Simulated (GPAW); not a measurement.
Records of electronic-structure calculations.

```cif
data_ge10se
_symmetry_space_group_name_H-M 'P 1'
_symmetry_Int_Tables_number 1
_cell_length_a 9.0000
_cell_length_b 9.0000
_cell_length_c 23.7000
_cell_angle_alpha 90.000
_cell_angle_beta 90.000
_cell_angle_gamma 90.000
_cell_volume 1919.70
loop_
_atom_site_label
_atom_site_type_symbol
_atom_site_fract_x
_atom_site_fract_y
_atom_site_fract_z
_atom_site_occupancy
Ge1 Ge 0.50000 0.50000 0.04958 1
Ge2 Ge 0.50000 0.50000 0.14873 1
Ge3 Ge 0.50000 0.50000 0.24789 1
Ge4 Ge 0.50000 0.50000 0.34705 1
Ge5 Ge 0.50000 0.50000 0.44620 1
Se6 Se 0.70954 0.50000 0.50000 1
Ge7 Ge 0.50000 0.50000 0.55380 1
Ge8 Ge 0.50000 0.50000 0.65295 1
Ge9 Ge 0.50000 0.50000 0.75211 1
Ge10 Ge 0.50000 0.50000 0.85127 1
Ge11 Ge 0.50000 0.50000 0.95042 1
_calc_subject 'A Ge chain with a Se atom bridging one bond: transmission at several levels'
_calc_method 'GPAW LCAO, PAW setups; Landauer transmission from Green's functions with principal layers (ASE), zero bias (and 1 further level or step)'
_calc_program 'GPAW 26.7.0'
_calc_settings_of_one_run 'DZP basis, PBE, grid spacing 0.2 Å, smearing width 0.1 eV, energies (-2, 2, 0.05) eV, broadening 0.0001 eV, 1×1×3 SCF mesh, 16 k-points along the leads, period 7.05 Å, temperature 77 K, bias (0.1, 0.2, 0.5, 1, 1.5, 2) V'
_calc_cost '6 runs, 1.8 min in all on 1 thread of Arm Neoverse V2, shared host (the runs of this entry)'
_calc_notes 'The geometry was built from estimated bond lengths and not relaxed, so the numbers describe this model structure. The currents use the zero-bias T(E) throughout, which holds only while the bias is small against the distance to the nearest feature.'
_calc_conductance '1.10 G₀'
_calc_transmission_at_the_fermi_level_mean_of_the_spins '1.10'
_calc_thermopower 'about 0 (under 1.5 μV/K)'
```

[Logs are printed without paths, hosts, clocks, repeated set-up lines and the standing remarks that a program may print on its own settings, such as how far it seeks lower states.]

[Hosts, paths, dates, database ids (printed as entryN), source tags and the programs' standing remarks are cut or masked in the printed files.]
